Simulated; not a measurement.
**Mg on Zr(0001): change of the work function**

How does Mg on the fcc site change the work function of Zr(0001) as the layer fills?

Method: plane-wave DFT, PBE, built-in PAW.

## 1. Starting point

The cell holds 4 atoms: 4 Zr. Cell: a = 3.230 Å, b = 3.230 Å, c = 25.718 Å, α = 90.0°, β = 90.0°, γ = 60.0°. Vacuum lies along c.

## 2. The clean slab

The bare slab comes first, as the zero from which every change is counted. The two lowest layers are held at bulk places and the upper ones relax. The dipole correction removes the false field that a one-sided slab makes across the periodic vacuum, so each face gets a flat vacuum level of its own.

Contents of input.yaml:

```yaml
crystal:
  lattice:
    - [3.23, 0.0, 0.0]
    - [1.615, 2.7972620542, 0.0]
    - [0.0, 0.0, 25.718085]
  atoms:
    - { symbol: Zr, position: [0.6666666667, 0.6666666667, 0.3499482951] }
    - { symbol: Zr, position: [0.0, 0.0, 0.449982765] }
    - { symbol: Zr, position: [0.6666666667, 0.6666666667, 0.550017235] }
    - { symbol: Zr, position: [0.0, 0.0, 0.6500517049] }
kpoints:
  mp_grid: { grid: [12, 12, 1] }
hamiltonian:
  xc: pbe
scf:
  occupations: { method: fermi_dirac, width: 0.1 }
  convergence: { dr2_threshold: 1.0e-08 }
efield:
  axis: 3
  dipole_correction: true
  ramp_position: 0.97
  ramp_width: 0.06
relax:
  f_tol: 0.02
  max_steps: 60
  constraints: [{ sites: [0, 1] }]
output:
  write_potential: true
  write_density: true
  volumetric_format: npy
```

Run with:

```
$ dft run input.yaml --threads 4 --pin off --max-ram 16384MiB --backend cpu --events-out ev --progress --plain --runs-dir out
```

Numbers of over 12 decimals in the logs are rounded to 6 here.

The log of the run:

```text
Engine: dft, aarch64-unknown-linux-gnu
Pseudopotentials: kind: paw
Pseudopotential: Zr, paw, valence charge 12, recommended cutoff 420 eV (normal), Zr.paw
Functional definition: PBE
  parameter kappa = 0.804
  parameter beta = 0.066725
  exchange = pbe_x(kappa = kappa, mu = beta*pi^2/3)
  correlation = pbe_c(beta = beta)
Crystal: 4 atoms, lattice volume = 232.367 Å³
Basis set: ecut = 420 eV, 4609 PW (Γ), exchange–correlation on 48×48×360 points (8 copies of the dense FFT grid, shifted against one another)
Bands: 29, of which v1, the nominal top of the filled ones, is band 24 counted from 1 (23 counted from 0)
Symmetry: 6 space group operations
k-points: 19 of 144 (time reversal used)
Non-local potential: Zr, projectors of the file, l = 0: 3, l = 1: 2, l = 2: 2, l = 3: 2
PAW form: soft (Blöchl's): semilocal exchange-correlation on the pseudo side does not see the compensation charge
PAW one-centre angular grid: Zr, 590 points (default); XC on 64 Gauss nodes
Initial density: superposition of atomic densities (neutral atoms: chi_scale 0, normalization atom), corrected by the library's trained network
Initial wavefunctions: pseudopotential atomic-orbital guess
Functional: x = pbe(κ = 0.804, μ = 0.219515), c = pbe(β = 0.066725)
SCF iter   1: F=—  HF=-16733.557492 eV  |F-HF|=—  |Δ(HF+E_count)|=         —  Δρ=4.44e-3  dr2=5.33e-1  ethr=1.77e-3  p=-0.000 e·Å  D=-3.08e-14 V/Å  ΔV_dip=0.00 eV  dr2_dipole=1.07e-7  V_vac-E_F(+/−)=4.13/4.13 eV  ⟨swp⟩=5.6  Hψ=5350  notcnv=0
efield: sawtooth ramp at fractional position 0.9700 (set: `efield.ramp_position`, or a place that a band, a saddle search or an elastic batch's reference lends), width 0.0600; the density the first Hamiltonian is built on has a dipole p = -0.000 e·Å; the dipole correction subtracts the counter field D = -3.08e-14 V/Å, which shifts the + side's vacuum level by +0.00 eV against the − side's; the planar-averaged density in the ramp window peaks in size at 2.6e-5 e/Å³
automatic band count: the SCF goes on with 34 bands, as 29 were too few: the levels above may hold too much charge
preconditioner: auto → LDOS  [metal: Δε(μ)=0.039 eV  Ē_g=3.166 eV  σ=0.100 eV  W_gap=0.10  n_scr=16 (ndim 8)  ℏωp=9.7 eV  f_vac=0.521  D(μ)=7.16/eV (n_scr^D=48)  β→1.0]
SCF iter   2: F=—  HF=-16733.547518 eV  |F-HF|=—  |Δ(HF+E_count)|=   9.97e-3  Δρ=1.07e-3  dr2=7.25e-3  ethr=1.11e-3  p=0.000 e·Å  D=1.44e-5 V/Å  ΔV_dip=-0.00 eV  dr2_dipole=5.00e-9  V_vac-E_F(+/−)=4.15/4.15 eV  ⟨swp⟩=1.6  Hψ=814  notcnv=0
SCF iter   3: F=—  HF=-16733.548002 eV  |F-HF|=—  |Δ(HF+E_count)|=   4.84e-4  Δρ=4.15e-4  dr2=2.47e-3  ethr=1.51e-5  p=0.000 e·Å  D=3.77e-6 V/Å  ΔV_dip=-0.00 eV  dr2_dipole=2.24e-8  V_vac-E_F(+/−)=4.17/4.17 eV  ⟨swp⟩=2.7  Hψ=1033  notcnv=0
SCF iter   4: F=—  HF=-16733.548012 eV  |F-HF|=—  |Δ(HF+E_count)|=   9.41e-6  Δρ=1.52e-4  dr2=1.70e-4  ethr=5.15e-6  p=0.000 e·Å  D=2.31e-6 V/Å  ΔV_dip=-0.00 eV  dr2_dipole=6.00e-9  V_vac-E_F(+/−)=4.17/4.17 eV  ⟨swp⟩=1.5  Hψ=817  notcnv=0
SCF iter   5: F=—  HF=-16733.548025 eV  |F-HF|=—  |Δ(HF+E_count)|=   1.33e-5  Δρ=4.96e-5  dr2=8.66e-6  ethr=3.55e-7  p=0.000 e·Å  D=5.85e-7 V/Å  ΔV_dip=-0.00 eV  dr2_dipole=1.25e-10  V_vac-E_F(+/−)=4.18/4.18 eV  ⟨swp⟩=2.2  Hψ=881  notcnv=0
SCF iter   6: F=—  HF=-16733.547888 eV  |F-HF|=—  |Δ(HF+E_count)|=   1.38e-4  Δρ=1.68e-5  dr2=1.31e-6  ethr=1.80e-8  p=0.000 e·Å  D=4.06e-7 V/Å  ΔV_dip=-0.00 eV  dr2_dipole=7.59e-11  V_vac-E_F(+/−)=4.18/4.18 eV  ⟨swp⟩=2.1  Hψ=956  notcnv=0
SCF iter   7: F=—  HF=-16733.547888 eV  |F-HF|=—  |Δ(HF+E_count)|=   6.91e-7  Δρ=5.91e-6  dr2=1.27e-7  ethr=2.72e-9  p=0.000 e·Å  D=1.44e-7 V/Å  ΔV_dip=-0.00 eV  dr2_dipole=3.05e-11  V_vac-E_F(+/−)=4.18/4.18 eV  ⟨swp⟩=2.0  Hψ=906  notcnv=0
SCF iter   8: F=-16733.547888 eV  HF=-16733.547888 eV  |F-HF|=4.81e-8  |Δ(HF+E_count)|=   6.78e-8  Δρ=1.61e-6  dr2=6.80e-9  ethr=2.08e-11  p=0.000 e·Å  D=7.53e-8 V/Å  ΔV_dip=-0.00 eV  dr2_dipole=3.42e-12  V_vac-E_F(+/−)=4.18/4.18 eV  ⟨swp⟩=7.9  Hψ=4634  notcnv=0
SCF 1 converged in 8 iterations: F = -16733.547888 eV  dr2 = 6.80e-9
  greatest PAW one-centre occupation: 0.996 electrons in one spin orbital (limit 2), on the Zr atom at site 3 (counted from 0), in its partial waves of l = 0
relax step   1: F+E_penalty+E_count = -16733.54788850 eV  Δ(F+E_penalty+E_count) = +0.000e0 eV  max|allowed force component| = 6.086e-1 eV/Å  Δτ_max = 0.0000 Å  (8 SCF iters, accepted)
Bands: 34, of which v1, the nominal top of the filled ones, is band 24 counted from 1 (23 counted from 0)
Initial density: handed on by an earlier stage of this run
Initial wavefunctions: those handed on with the density
SCF iter   1: F=—  HF=-16733.682253 eV  |F-HF|=—  |Δ(HF+E_count)|=         —  Δρ=8.16e-3  dr2=2.95e0  ethr=3.10e-3  p=0.000 e·Å  D=1.77e-8 V/Å  ΔV_dip=-0.00 eV  dr2_dipole=4.96e-1  V_vac-E_F(+/−)=4.17/4.17 eV  ⟨swp⟩=3.9  Hψ=1617  notcnv=1
efield: sawtooth ramp at fractional position 0.9700 (set: `efield.ramp_position`, or a place that a band, a saddle search or an elastic batch's reference lends), width 0.0600; the density the first Hamiltonian is built on has a dipole p = 0.000 e·Å; the dipole correction subtracts the counter field D = 1.77e-8 V/Å, which shifts the + side's vacuum level by -0.00 eV against the − side's; the planar-averaged density in the ramp window peaks in size at 6.6e-7 e/Å³
preconditioner: auto → LDOS  [metal: Δε(μ)=0.013 eV  Ē_g=3.209 eV  σ=0.100 eV  W_gap=0.03  n_scr=16 (ndim 8)  ℏωp=9.7 eV  f_vac=0.523  D(μ)=6.61/eV (n_scr^D=36)  β→1.0]
SCF iter   2: F=—  HF=-16733.583613 eV  |F-HF|=—  |Δ(HF+E_count)|=   9.86e-2  Δρ=3.85e-3  dr2=1.51e-1  ethr=3.10e-3  p=0.006 e·Å  D=4.52e-3 V/Å  ΔV_dip=-0.12 eV  dr2_dipole=7.53e-3  V_vac-E_F(+/−)=4.08/4.19 eV  ⟨swp⟩=2.1  Hψ=1007  notcnv=0
SCF iter   3: F=—  HF=-16733.575182 eV  |F-HF|=—  |Δ(HF+E_count)|=   8.43e-3  Δρ=1.72e-3  dr2=3.30e-2  ethr=3.14e-4  p=0.002 e·Å  D=1.91e-3 V/Å  ΔV_dip=-0.05 eV  dr2_dipole=1.60e-3  V_vac-E_F(+/−)=4.14/4.19 eV  ⟨swp⟩=2.1  Hψ=1085  notcnv=0
SCF iter   4: F=—  HF=-16733.570447 eV  |F-HF|=—  |Δ(HF+E_count)|=   4.74e-3  Δρ=3.20e-4  dr2=1.62e-3  ethr=6.87e-5  p=0.003 e·Å  D=2.32e-3 V/Å  ΔV_dip=-0.06 eV  dr2_dipole=6.30e-4  V_vac-E_F(+/−)=4.12/4.18 eV  ⟨swp⟩=2.2  Hψ=884  notcnv=0
SCF iter   5: F=—  HF=-16733.570489 eV  |F-HF|=—  |Δ(HF+E_count)|=   4.20e-5  Δρ=8.70e-5  dr2=4.19e-5  ethr=3.38e-6  p=0.003 e·Å  D=2.22e-3 V/Å  ΔV_dip=-0.06 eV  dr2_dipole=4.77e-12  V_vac-E_F(+/−)=4.13/4.18 eV  ⟨swp⟩=1.8  Hψ=842  notcnv=0
[...]
SCF iter   2: F=—  HF=-16733.588224 eV  |F-HF|=—  |Δ(HF+E_count)|=   1.75e-2  Δρ=1.52e-3  dr2=1.85e-2  ethr=1.00e-3  p=0.000 e·Å  D=1.96e-4 V/Å  ΔV_dip=-0.01 eV  dr2_dipole=1.41e-3  V_vac-E_F(+/−)=4.18/4.18 eV  ⟨swp⟩=2.1  Hψ=746  notcnv=0
SCF iter   3: F=—  HF=-16733.587669 eV  |F-HF|=—  |Δ(HF+E_count)|=   5.55e-4  Δρ=9.07e-4  dr2=7.70e-3  ethr=3.86e-5  p=0.002 e·Å  D=1.21e-3 V/Å  ΔV_dip=-0.03 eV  dr2_dipole=1.54e-4  V_vac-E_F(+/−)=4.15/4.18 eV  ⟨swp⟩=2.0  Hψ=1095  notcnv=0
SCF iter   4: F=—  HF=-16733.586442 eV  |F-HF|=—  |Δ(HF+E_count)|=   1.23e-3  Δρ=2.74e-4  dr2=8.39e-4  ethr=1.60e-5  p=0.001 e·Å  D=8.17e-4 V/Å  ΔV_dip=-0.02 eV  dr2_dipole=2.72e-5  V_vac-E_F(+/−)=4.16/4.18 eV  ⟨swp⟩=2.4  Hψ=905  notcnv=0
SCF iter   5: F=—  HF=-16733.586355 eV  |F-HF|=—  |Δ(HF+E_count)|=   8.77e-5  Δρ=8.20e-5  dr2=6.18e-5  ethr=1.75e-6  p=0.001 e·Å  D=5.20e-4 V/Å  ΔV_dip=-0.01 eV  dr2_dipole=1.66e-7  V_vac-E_F(+/−)=4.17/4.18 eV  ⟨swp⟩=2.2  Hψ=858  notcnv=0
SCF iter   6: F=—  HF=-16733.586338 eV  |F-HF|=—  |Δ(HF+E_count)|=   1.64e-5  Δρ=1.74e-5  dr2=2.75e-6  ethr=1.29e-7  p=0.001 e·Å  D=4.48e-4 V/Å  ΔV_dip=-0.01 eV  dr2_dipole=4.50e-8  V_vac-E_F(+/−)=4.17/4.18 eV  ⟨swp⟩=2.4  Hψ=943  notcnv=0
SCF iter   7: F=—  HF=-16733.586204 eV  |F-HF|=—  |Δ(HF+E_count)|=   1.35e-4  Δρ=3.61e-6  dr2=7.10e-8  ethr=5.74e-9  p=0.001 e·Å  D=4.12e-4 V/Å  ΔV_dip=-0.01 eV  dr2_dipole=1.39e-8  V_vac-E_F(+/−)=4.17/4.18 eV  ⟨swp⟩=2.2  Hψ=939  notcnv=0
SCF iter   8: F=-16733.586204 eV  HF=-16733.586204 eV  |F-HF|=4.02e-9  |Δ(HF+E_count)|=   3.15e-8  Δρ=1.22e-6  dr2=9.25e-9  ethr=2.08e-11  p=0.001 e·Å  D=4.07e-4 V/Å  ΔV_dip=-0.01 eV  dr2_dipole=1.17e-9  V_vac-E_F(+/−)=4.17/4.18 eV  ⟨swp⟩=9.7  Hψ=4357  notcnv=0
SCF 3 converged in 8 iterations: F = -16733.586204 eV  dr2 = 9.25e-9
relax step   3: F+E_penalty+E_count = -16733.58620364 eV  Δ(F+E_penalty+E_count) = -1.585e-2 eV  max|allowed force component| = 5.321e-2 eV/Å  Δτ_max = 0.0631 Å  (8 SCF iters, accepted)
SCF iter   1: F=—  HF=-16733.587047 eV  |F-HF|=—  |Δ(HF+E_count)|=         —  Δρ=4.83e-4  dr2=5.16e-3  ethr=3.16e-4  p=0.001 e·Å  D=4.07e-4 V/Å  ΔV_dip=-0.01 eV  dr2_dipole=1.05e-5  V_vac-E_F(+/−)=4.17/4.18 eV  ⟨swp⟩=2.0  Hψ=1029  notcnv=0
efield: sawtooth ramp at fractional position 0.9700 (set: `efield.ramp_position`, or a place that a band, a saddle search or an elastic batch's reference lends), width 0.0600; the density the first Hamiltonian is built on has a dipole p = 0.001 e·Å; the dipole correction subtracts the counter field D = 4.07e-4 V/Å, which shifts the + side's vacuum level by -0.01 eV against the − side's; the planar-averaged density in the ramp window peaks in size at 5.7e-7 e/Å³
preconditioner: auto → LDOS  [metal: Δε(μ)=0.004 eV  Ē_g=3.183 eV  σ=0.100 eV  W_gap=0.01  n_scr=16 (ndim 8)  ℏωp=9.7 eV  f_vac=0.522  D(μ)=6.82/eV (n_scr^D=48)  β→1.0]
SCF iter   2: F=—  HF=-16733.586756 eV  |F-HF|=—  |Δ(HF+E_count)|=   2.91e-4  Δρ=2.72e-4  dr2=1.00e-3  ethr=1.08e-5  p=0.001 e·Å  D=9.51e-4 V/Å  ΔV_dip=-0.02 eV  dr2_dipole=2.26e-5  V_vac-E_F(+/−)=4.15/4.18 eV  ⟨swp⟩=2.1  Hψ=911  notcnv=0
SCF iter   3: F=—  HF=-16733.586698 eV  |F-HF|=—  |Δ(HF+E_count)|=   5.82e-5  Δρ=8.73e-5  dr2=6.36e-5  ethr=2.09e-6  p=0.001 e·Å  D=6.71e-4 V/Å  ΔV_dip=-0.02 eV  dr2_dipole=7.30e-7  V_vac-E_F(+/−)=4.16/4.18 eV  ⟨swp⟩=2.1  Hψ=839  notcnv=0
SCF iter   4: F=—  HF=-16733.586685 eV  |F-HF|=—  |Δ(HF+E_count)|=   1.23e-5  Δρ=2.43e-5  dr2=2.38e-6  ethr=1.32e-7  p=0.001 e·Å  D=6.62e-4 V/Å  ΔV_dip=-0.02 eV  dr2_dipole=5.91e-9  V_vac-E_F(+/−)=4.16/4.18 eV  ⟨swp⟩=2.1  Hψ=1056  notcnv=0
SCF iter   5: F=—  HF=-16733.586552 eV  |F-HF|=—  |Δ(HF+E_count)|=   1.33e-4  Δρ=6.36e-6  dr2=2.65e-7  ethr=4.97e-9  p=0.001 e·Å  D=6.28e-4 V/Å  ΔV_dip=-0.02 eV  dr2_dipole=9.33e-12  V_vac-E_F(+/−)=4.16/4.18 eV  ⟨swp⟩=2.1  Hψ=870  notcnv=0
SCF iter   6: F=—  HF=-16733.586552 eV  |F-HF|=—  |Δ(HF+E_count)|=   9.86e-8  Δρ=2.51e-6  dr2=6.68e-8  ethr=5.53e-10  p=0.001 e·Å  D=6.03e-4 V/Å  ΔV_dip=-0.02 eV  dr2_dipole=4.39e-9  V_vac-E_F(+/−)=4.16/4.18 eV  ⟨swp⟩=2.4  Hψ=944  notcnv=0
SCF iter   7: F=-16733.586552 eV  HF=-16733.586552 eV  |F-HF|=1.51e-9  |Δ(HF+E_count)|=   6.61e-9  Δρ=9.70e-7  dr2=6.99e-9  ethr=2.08e-11  p=0.001 e·Å  D=5.86e-4 V/Å  ΔV_dip=-0.02 eV  dr2_dipole=4.53e-10  V_vac-E_F(+/−)=4.16/4.18 eV  ⟨swp⟩=7.0  Hψ=4305  notcnv=0
SCF 4 converged in 7 iterations: F = -16733.586552 eV  dr2 = 6.99e-9
relax step   4: F+E_penalty+E_count = -16733.58655243 eV  Δ(F+E_penalty+E_count) = -3.488e-4 eV  max|allowed force component| = 8.148e-3 eV/Å  Δτ_max = 0.0117 Å  (7 SCF iters, accepted)
NSCF: frozen V_eff on 19 k-points
the band table was solved once a step of the walk had ended and its energy, with any forces and stress, was formed, with the checks that follow a solve (2926 applications of the Hamiltonian). They found nothing against the state; the energy, forces and stress were not computed again (output.eigenvalues in the input reference)
WARN: The input density's exchange-correlation potential varies sharply where the density is thin. Do not read a vacuum level from v_tot or v_xc, or from such a field of the output density. On a cell that repeats whose density bears no net charge and no dipole along the vacuum's axis use v_es (v_loc + v_h of the components); under efield.dipole_correction with no amplitude use v_es + v_field, which holds any external [...]
SCF converged after 7 iterations
Free energy (F): -16733.586552 eV
Harris-Foulkes:  -16733.586552 eV  (|F-HF|=1.51e-9)
Internal energy: -16733.365929 eV  (E = F + TS)
E sigma→0 (E₀):  -16733.476241 eV
Entropy (-TS):   -0.220623 eV (-55.156 meV/atom)
Fermi energy:    3.221640 eV
Dipole field:    D = 0.000559 V/Å  (p = 0.000718 e·Å, saw-weighted, corrected)
Work function:   Φ+ = 4.1653 eV   Φ− = 4.1797 eV
Levels:          The Fermi level and band energies are counted from a zero that moves with the ramp; work functions are not
--- Per-component energies (eV) ---
  E_band       = -903.791513
  E_kinetic    = 1326.002277
  E_local      = -39066.160086  (includes V_loc(G=0)·N_el)
  E_nonlocal   = 323.579392
  E_hartree    = 18796.930132
  E_xc         = -642.831300
  E_vxc        = -758.598659  (∫ρ·V_xc dr)
  E_paw        = -11816.668411  (= ΣΔE_a)
  E_vpaw       = -322.475559  (= ΣTr[D̂ρ^β])
  E_aug_tail   = 0.000098  (compensation charges beyond the density's cutoff)
  E_efield     = 0.000000  (sawtooth field / dipole correction)
  E_vefield    = -0.000443  (∫n·V_field dr)
  E_ewald      = 14345.781969
  E_smearing   = -0.220623  (= −TS)
  E_closure    = -0.000000  (closes the sum)
  Σ components = -16733.586552   (vs F -16733.586552, Δ=0.00e0)
--- Forces (eV/Å), atoms counted from 1 ---
  atom   1  Zr     0.00000000    -0.00000000     0.45026784
  atom   2  Zr    -0.00000000     0.00000000    -0.44766617
  atom   3  Zr     0.00000000    -0.00000000    -0.00814803
  atom   4  Zr     0.00000000     0.00000000     0.00554616
  max |Σ_I F_I| component: 2.11e-7 eV/Å
--- Band table (eV; the first three rows and the last of 19) ---
  k-point 0: bands = [... 20 lower, 2.9732, 3.2750, 3.7893, 3.8564, 3.9939, 3.9939, 4.0865, 4.0865, ... 6 higher]
  k-point 1: bands = [... 20 lower, 2.8778, 3.2564, 3.5627, 3.6203, 3.8534, 3.9788, 4.1411, 4.2093, ... 6 higher]
  k-point 2: bands = [... 20 lower, 2.5727, 2.9194, 3.0801, 3.3553, 3.5026, 3.6525, 4.0458, 4.2786, ... 6 higher]
  k-point 18: bands = [... 20 lower, 2.1808, 2.4031, 2.4729, 3.2680, 3.2803, 3.3333, 3.3858, 3.4952, ... 6 higher]
--- Relaxed structure (4 steps of the walk, 4 accepted, 0 SCFs on fresh bases) ---
  F+E_penalty+E_count = -16733.58655243 eV   max|allowed force component| = 8.148e-3 eV/Å
  atoms:
    - { symbol: Zr, position: [0.666667, 0.666667, 0.3499482951] }
    - { symbol: Zr, position: [0.0, 0.0, 0.449982765] }
    - { symbol: Zr, position: [0.666667, 0.666667, 0.553889] }
    - { symbol: Zr, position: [-1.312544036259049e-18, -4.428134411977808e-19, 0.648750] }
```

Wall time 11 s (4 threads of Arm Neoverse V2, shared host); peak memory 0.57 GiB; 41 s of CPU time.

Relaxation path:

| step | energy less that of the first step (eV) | largest force component (eV/Å) |
| --- | --- | --- |
| 1 | 0.0000 | 0.6086 |
| 2 | -0.0225 | 0.4689 |
| 3 | -0.0383 | 0.0532 |
| 4 | -0.0387 | 0.0081 |

Forces are held to the 6 operations that the run works with; a distortion that breaks them can't arise in this run.

The atoms that moved most (Å):

| atom | dx | dy | dz | length |
| --- | --- | --- | --- | --- |
| Zr3 | 0.000 | 0.000 | 0.100 | 0.100 |
| Zr4 | 0.000 | 0.000 | -0.033 | 0.033 |

The relaxed structure:

```xyz
4
Lattice="3.2300 0.0000 0.0000 1.6150 2.7973 0.0000 0.0000 0.0000 25.7181" Properties=species:S:1:pos:R:3
Zr    3.2300    1.8648    9.0000
Zr    0.0000    0.0000   11.5727
Zr    3.2300    1.8648   14.2450
Zr    0.0000    0.0000   16.6846
```

This step gave:

```
energy at zero smearing   : -16733.4762 eV
work function, upper face : 4.165 eV
dipole along the normal   : 7.18e-4 e·Å
```

Running mean over 2.573 Å of the planar mean; the ramp of the sawtooth is left out. The electron's electrostatic potential energy less the Fermi level by z:

| z (Å) | electron's electrostatic potential energy less the Fermi level (eV) |
| --- | --- |
| 4 | 4.18 |
| 5 | 4.15 |
| 6 | 3.92 |
| 7 | 2.15 |
| 8 | -5.14 |
| 9 | -8.45 |
| 10 | -8.32 |
| 11 | -8.29 |
| 12 | -8.16 |
| 13 | -7.60 |
| 14 | -8.25 |
| 15 | -9.02 |
| 16 | -9.04 |
| 17 | -8.19 |
| 18 | -2.56 |
| 19 | 3.09 |
| 20 | 4.03 |
| 21 | 4.15 |
| 22 | 4.16 |

The relaxation took 4 steps and lowered the energy by 0.039 eV; the largest force on the free atoms ends at 0.0081 eV/Å.

The work function of the upper face is 4.17 eV.

(Part 1 of 4 ends here.)

[Logs are printed without paths, hosts, clocks, repeated set-up lines and the standing remarks that a program may print on its own settings, such as how far it seeks lower states.]

[Hosts, paths, dates, database ids (printed as entryN), source tags and the programs' standing remarks are cut or masked in the printed files.]

[Maps of the electrostatic potential energy from the program leave out the sawtooth potential of an applied field or a dipole correction, so their vacuum need not be flat; planar profiles and work functions include it.]
